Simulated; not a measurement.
# BaNiPt in the AlB2 type: phonon-mediated transition temperature, part 2 of 2

Aim: the phonon-mediated transition temperature of BaNiPt in the AlB2 type at ambient pressure, over a range of μ*. The cell shown first is a relaxed one, from steps not shown here.

DFT PBEsol, scalar-relativistic, plane waves, PAW; PAW set soft_1.

So far, log mean phonon energy ħω_log (meV): step 2 (electron–phonon run: q 3×3×2, k 6×6×6, scattering 12×12×8) 12.7.

The structure was built from a prototype and need not be the compound's stable phase.

### Step 3. Electron–phonon run: scattering mesh 18×18×12

The next rung changes the scattering mesh, which samples the Fermi surface.

Input file input.yaml:

```yaml
crystal:
  lattice:
    - [4.1712653537, -2.6107e-06, 0.0]
    - [-2.0856304159, 3.6124230676, 0.0]
    - [0.0, 0.0, 4.5482252465]
  atoms:
    - { symbol: Ba, position: [0.0, 0.0, 0.0] }
    - { symbol: Pt, position: [0.3333333333, 0.6666666667, 0.5] }
    - { symbol: Ni, position: [0.6666666667, 0.3333333333, 0.5] }
kpoints:
  mp_grid: { grid: [6, 6, 6] }
hamiltonian:
  xc: pbesol
  pseudopotentials: { kind: paw, paw: { folder: soft_1 }, xc_functional: pbe }
scf:
  occupations: { method: methfessel_paxton, width: 0.2 }
output:
  eigenvalues: true
phonons:
  method: dfpt
  qmesh: [3, 3, 2]
  temperatures: { t_max: 1000, t_step: 50 }
  qpath:
    path:
      - [[0.0, 0.0, 0.0], [0.5, 0.0, 0.0], [0.33333333, 0.33333333, 0.0], [0.0, 0.0, 0.0], [0.0, 0.0, 0.5], [0.5, 0.0, 0.5], [0.33333333, 0.33333333, 0.5], [0.0, 0.0, 0.5]]
      - [[0.5, 0.0, 0.5], [0.5, 0.0, 0.0]]
      - [[0.33333333, 0.33333333, 0.5], [0.33333333, 0.33333333, 0.0]]
    npoints: 10
  electrical_resistivity:
    mesh: [18, 18, 12]
    temperatures: [20.0, 50.0, 77.0, 100.0, 150.0, 200.0, 300.0, 400.0, 600.0, 800.0]
  superconductivity: { mesh: [18, 18, 12] }
```

Command:

```bash
> dft run input.yaml --threads 4 --pin off --max-ram 12288MiB --backend cpu --events-out ev --progress --plain --runs-dir out
```

Numbers of over 12 decimals in the logs are rounded to 6 here.

The program printed:

```text
[...]
Crystal: 3 atoms, lattice volume = 68.534 Å³
Basis set: ecut = 420 eV, 1305 PW (Γ), exchange–correlation on 60×60×64 points (8 copies of the dense FFT grid, shifted against one another)
Bands: 28, of which v1, the nominal top of the filled ones, is band 23 counted from 1 (22 counted from 0)
Symmetry: 12 space group operations
k-points: 28 of 216 (time reversal used)
[...]
SCF iter   1: F=—  HF=-24062.872963 eV  |F-HF|=—  |Δ(HF+E_count)|=         —  Δρ=2.49e-1  dr2=7.46e1  ethr=3.10e-3  ⟨swp⟩=7.9  Hψ=3891  notcnv=0
[...]
SCF iter  15: F=-24054.195456 eV  HF=-24054.195456 eV  |F-HF|=7.28e-12  |Δ(HF+E_count)|=  7.28e-12  S|Δr|=    0.00e0  Δρ=5.75e-8  dr2=5.32e-12  ethr=1.00e-12  ⟨swp⟩=6.5  Hψ=3944  notcnv=0
SCF 1 converged in 15 iterations: F = -24054.195456 eV  dr2 = 5.32e-12
[...]
SCF iter   6: F=-24054.195456 eV  HF=-24054.195456 eV  |F-HF|=3.64e-12  |Δ(HF+E_count)|=  3.64e-12  S|Δr|=    0.00e0  Δρ=6.13e-8  dr2=2.64e-12  ethr=1.00e-12  ⟨swp⟩=3.1  Hψ=1894  notcnv=0
SCF 2 converged in 6 iterations: F = -24054.195456 eV  dr2 = 2.64e-12
[...]
NSCF: frozen V_eff on 28 k-points
[...]
SCF iter   1: F=—  HF=-24062.872963 eV  |F-HF|=—  |Δ(HF+E_count)|=         —  Δρ=2.49e-1  dr2=7.46e1  ethr=3.10e-3  ⟨swp⟩=7.9  Hψ=3891  notcnv=0
[...]
SCF iter  15: F=-24054.195456 eV  HF=-24054.195456 eV  |F-HF|=1.09e-11  |Δ(HF+E_count)|=  7.28e-12  S|Δr|=    0.00e0  Δρ=5.73e-8  dr2=5.28e-12  ethr=1.00e-12  ⟨swp⟩=2.0  Hψ=1838  notcnv=0
SCF 3 converged in 15 iterations: F = -24054.195456 eV  dr2 = 5.28e-12
[...]
SCF converged after 15 iterations
[...]
Free energy (F): -24054.195456 eV
[...]
Internal energy: -24054.213443 eV  (E = F + TS)
E sigma→0 (E₀):  -24054.199953 eV
Entropy (-TS):   0.017987 eV (5.996 meV/atom)
Fermi energy:    12.728407 eV
[...]
--- Band table (eV; the first three rows and the last of 28) ---
  k-point 0: bands = [... 19 lower, 11.2087, 12.0139, 12.0769, 12.0769, 15.2303, 15.4332, 15.4332, 16.0747, ... 1 higher]
  k-point 1: bands = [... 19 lower, 11.1719, 12.0744, 12.1468, 12.1468, 14.3153, 15.7065, 15.7065, 16.4382, ... 1 higher]
  k-point 2: bands = [... 19 lower, 11.1227, 12.1883, 12.2714, 12.2714, 12.7191, 16.4384, 16.4384, 17.1546, ... 1 higher]
  k-point 27: bands = [... 19 lower, 11.7250, 12.0384, 12.4389, 12.6447, 13.2851, 14.7196, 14.7934, 15.0789, ... 1 higher]
[...]
ASR residual: 3.872e-5 → 0.000e0 eV/Å²; symmetrization residual: 9.733e-7 eV/Å²
  ASR residual per site (eV/Å²): 1.09e-5 2.02e-5 3.87e-5
  Γ frequencies (cm⁻¹): 0.00 0.00 0.00 76.46 76.46 102.89 140.56 251.09 251.09
--- Phonons (arbitrary-q DFPT): 6 irreducible q on the 3×3×2 mesh ---
[...]
interpolated dispersion: 93 rows × 9 modes
[...]
--- Electrical resistivity: potentials and phonons of a 3×3×2 supercell ---
[...]
at the Fermi level of each mesh (of a tensor a third of its trace):
[...]
18×18×12                     0.2437              1.7530    0.0701    0.0714          12.522
          9×9×6                     0.2636              1.6255    0.0585    0.0639          13.161
  resistivity on the deck's mesh, µΩ·cm:
[...]
20.00     1.4336e-1              no     1.5425e-1     1.5425e-1     1.2157e-1       2.4208e-1         1.5032e-1
     50.00      2.3515e0              no      2.3491e0      2.3491e0      2.3562e0        2.6163e0          2.2006e0
     77.00      5.0554e0              no      5.0417e0      5.0417e0      5.0828e0        5.3355e0          4.7237e0
    100.00      7.4251e0              no      7.4438e0      7.4437e0      7.3879e0        7.7500e0          6.9503e0
    150.00      1.2572e1              no      1.2706e1      1.2706e1      1.2306e1        1.3083e1          1.1810e1
    200.00      1.7663e1              no      1.7914e1      1.7914e1      1.7160e1        1.8527e1          1.6639e1
    300.00      2.7384e1              no      2.7913e1      2.7913e1      2.6327e1        3.0065e1          2.5927e1
    400.00      3.5312e1              no      3.6312e1      3.6312e1      3.3311e1        4.2646e1          3.3560e1
    600.00      4.2399e1              no      4.4736e1      4.4736e1      3.7724e1        6.9861e1          4.0337e1
    800.00      4.2744e1              no      4.5871e1      4.5871e1      3.6490e1        9.9237e1          4.0491e1
[...]
vibrations of 18 cells: unjudged by the run; compare a larger repeat
[...]
--- Superconductivity: potentials and phonons of a 3×3×2 supercell ---
           mesh         λ    ħω_log (meV)  μ* declared at (meV)
       18×18×12    0.0701          12.522               17.381
          9×9×6    0.0585          13.161               17.763
  λ by the species' shares of the modes' patterns: Ba 0.0241, Pt 0.0252, Ni 0.0208
[...]
0.08          -             -    none_found    none_found    none_found    none_found     none_found
      0.10          -             -    none_found    none_found    none_found    none_found     none_found
      0.12          -             -    none_found    none_found    none_found    none_found     none_found
      0.13          -             -    none_found    none_found    none_found    none_found     none_found
      0.14          -             -    none_found    none_found    none_found    none_found     none_found
      0.16          -             -    none_found    none_found    none_found    none_found     none_found
      0.20          -             -    none_found    none_found    none_found    none_found     none_found
  none_found: no transition down to 0.1 K
[...]
vibrations of 18 cells: unjudged by the run; compare a larger repeat
[...]
```

The job ended after 11 min (4 threads of Intel Xeon Platinum 8488C (Sapphire Rapids), shared host; peak memory 6.4 GiB; 41 min of CPU time).

This step gave:

```
resistivity at 300 K                 : 27.38 μΩ cm, mean of the axes
coupling constant λ                  : 0.07014
density of states at the Fermi level : 0.2437 states/eV a spin and cell
log mean phonon energy ħω_log        : 12.52 meV
transport coupling constant λ_tr     : 0.07187, 0.07187, 0.07055 (xx, yy, zz)
Drude plasma energy                  : 1.721, 1.721, 1.815 eV (xx, yy, zz)
resistivity times mean free path     : 62.51, 62.51, 96.11 × 10⁻¹⁶ Ω m² (xx, yy, zz)
second-moment phonon energy ħω₂      : 17.38 meV
```

Transition temperatures:

```csv
μ*
0.08
0.1
0.12
0.13
0.14
0.16
0.2
```

The Eliashberg function α²F has structure finer than the step of the table below, so its rows give means over 1 meV, whole bins alone (the curve runs from 0.123 to 31.3 meV). Peaks (meV: height): α²F 9.5: 0.0908, 12.2: 0.0494, 15.6: 0.0778, 26.7: 0.0484, 30.8: 0.324; α²F tr 7.2: 0.0687, 9.5: 0.154, 12.2: 0.0417, 13.6: 0.0426, 15.6: 0.0688, 26.9: 0.0413, 30.8: 0.175.

Eliashberg function α²F against phonon energy; means over each step:

```csv
phonon energy (meV),α²F,α²F tr
1,8.6e-5,7.4e-6
2,8.0e-4,3.0e-4
3,0.00177,9.4e-4
4,0.00202,0.00128
5,0.00165,0.00112
6,0.00111,9.8e-4
7,0.0222,0.0353
8,0.0255,0.0290
9,0.0350,0.0472
10,0.0379,0.0475
11,0.0261,0.0247
12,0.0242,0.0231
13,0.0148,0.0179
14,0.0121,0.0137
15,0.0305,0.0276
16,0.0258,0.0231
17,0.00310,0.00297
18,0.00220,0.00127
19,0,0
20,0,0
21,0,0
22,0,0
23,0,0
24,0,0
25,0,3.3e-6
26,0.0222,0.0130
27,0.0416,0.0350
28,0.0128,0.0105
29,0.00123,0.00201
30,0.0320,0.0287
```

The Eliashberg function α²F has structure finer than the step of the table below, so its rows give means over 1 meV, whole bins alone (the curve runs from 0.123 to 31.3 meV). Peaks (meV: height): α²F 9.5: 0.0908, 12.2: 0.0494, 15.6: 0.0778, 30.8: 0.324; Ba 9.5: 0.0693, 11.2: 0.0254, 12.2: 0.0369, 13.6: 0.0262; Pt 7.5: 0.0341, 15.1: 0.0368, 15.6: 0.0399, 30.8: 0.0665; Ni 26.4: 0.0462, 30.8: 0.258.

Table of Eliashberg function α²F by phonon energy; means over each step:

```csv
phonon energy (meV),α²F,Ba,Pt,Ni
1,8.6e-5,2.7e-5,3.4e-5,7.4e-6
2,8.0e-4,2.7e-4,3.9e-4,1.2e-4
3,0.00177,6.1e-4,8.9e-4,2.6e-4
4,0.00202,6.7e-4,0.00110,3.0e-4
5,0.00165,4.7e-4,9.2e-4,2.4e-4
6,0.00111,3.0e-4,6.6e-4,1.6e-4
7,0.0222,0.00650,0.0152,5.5e-4
8,0.0255,0.00586,0.0183,0.00123
9,0.0350,0.0225,0.00903,0.00354
10,0.0379,0.0239,0.0103,0.00374
11,0.0261,0.0176,0.00658,0.00188
12,0.0242,0.0179,0.00552,7.7e-4
13,0.0148,0.00986,0.00461,3.2e-4
14,0.0121,0.00845,0.00331,3.4e-4
15,0.0305,0.00275,0.0201,0.00771
16,0.0258,0.00300,0.0120,0.0108
17,0.00310,2.4e-4,1.8e-4,0.00264
18,0.00220,2.0e-4,9.3e-5,0.00190
19,0,0,0,0
20,0,0,0,0
21,0,0,0,0
22,0,0,0,0
23,0,0,0,0
24,0,0,0,0
25,0,0,0,0
26,0.0222,2.2e-4,5.7e-4,0.0214
27,0.0416,3.4e-4,0.00226,0.0390
28,0.0128,1.0e-4,1.0e-3,0.0116
29,0.00123,0,1.5e-4,0.00103
30,0.0320,3.5e-5,0.00646,0.0255
```

### Step 4. What came out

| Property | Result |
| --- | --- |
| meshes | q 3×3×2, k 6×6×6, scattering 18×18×12 |
| coupling constant λ | 0.0701 |
| log mean phonon energy ħω_log | 12.5 meV |

**Reading.** In the last run (PBEsol, q 3×3×2, k 6×6×6, scattering 18×18×12), with λ = 0.070 and ħω_log = 12.5 meV, Tc at μ* = 0.13 is under 1 mK by the formulas. In that run Allen and Dynes's formula gives no transition above 0.05 K at μ* = 0.10 or more. By the run's own test λ is not converged in the fine mesh: it moves by 17 % between the two finest, and by up to 48 % in the other runs. The run's transport test calls it not converged in the mesh; ρ(300 K) moves by 37 % in the component that moves most. The runs are not spin-polarised; where the real material orders magnetically, these values do not describe it. These meshes are coarse. Over the runs, λ takes the values 0.0732 and 0.0701, in the order shown. No spin–orbit coupling, which matters for Pt. The structure is a hand-built model. The compound is a prototype filled by a generator; whether it can be made, and whether it orders so, was not tested. μ* is a typed number, phonons are harmonic, and spin fluctuations are left out; with λ this near or under μ*(1 + 0.62 λ), the formulas give Tc only to its order of magnitude, or none.

[Logs are printed without paths, hosts, clocks, repeated set-up lines and the standing remarks that a program may print on its own settings, such as how far it seeks lower states.]

[Hosts, paths, dates, database ids (printed as entryN), source tags and the programs' standing remarks are cut or masked in the printed files.]
